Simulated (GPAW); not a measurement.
# Calculated records

### Ballistic transport through a Pt chain with a Zn atom bridging one bond, cheap and dear

The cell holds 15 atoms: 14 Pt and 1 Zn. Cell: a = 9.000 Å, b = 9.000 Å, c = 33.800 Å, α = 90.0°, β = 90.0°, γ = 90.0°. Regions: left lead, 7 atoms (7 Pt); channel, 1 atom (1 Zn); right lead, 7 atoms (7 Pt). Vacuum lies along a and b. The structure is stacked along c, and the current runs across the ab planes.

```
method                                             : GPAW LCAO, PAW setups; Landauer transmission from Green's functions with principal layers (ASE), zero bias (and 1 further level or step)
program                                            : GPAW 26.7.0
settings of one run                                : DZP basis, PBE, grid spacing 0.2 Å, smearing width 0.1 eV, energies (-3, 3, 0.075) eV, broadening 0.0001 eV, 1×1×3 SCF mesh, 10 k-points along the leads, period 12 Å, temperature 200 K, bias (0.1, 0.2, 0.5, 1, 1.5, 2) V
cost                                               : 6 runs, 7.1 min in all on 1 thread of AMD EPYC 9R45, shared host (the runs of this entry)
notes                                              : The geometry was built from estimated bond lengths and not relaxed, so the numbers describe this model structure. The run had no spin polarisation, so a magnetic state, which chains and small molecules with open shells often have, wasn’t tested. Spin-orbit coupling is left out, which matters for the heavy atoms here. The currents use the zero-bias T(E) throughout, which holds only while the bias is small against the distance to the nearest feature.
conductance                                        : 3.24 G₀
transmission at the Fermi level, mean of the spins : 3.25
thermopower                                        : 1.85 μV/K
```

In the dzp basis the junction conducts 3.24 G₀ at 200 K, with T = 3.25 a spin at the Fermi level; the sz basis reaches that conductance within 10 %. At the Fermi level the three most open eigenchannels pass 0.95, 0.95 and 0.85.

[Logs are printed without paths, hosts, clocks, repeated set-up lines and the standing remarks that a program may print on its own settings, such as how far it seeks lower states.]

[Hosts, paths, dates, database ids (printed as entryN), source tags and the programs' standing remarks are cut or masked in the printed files.]
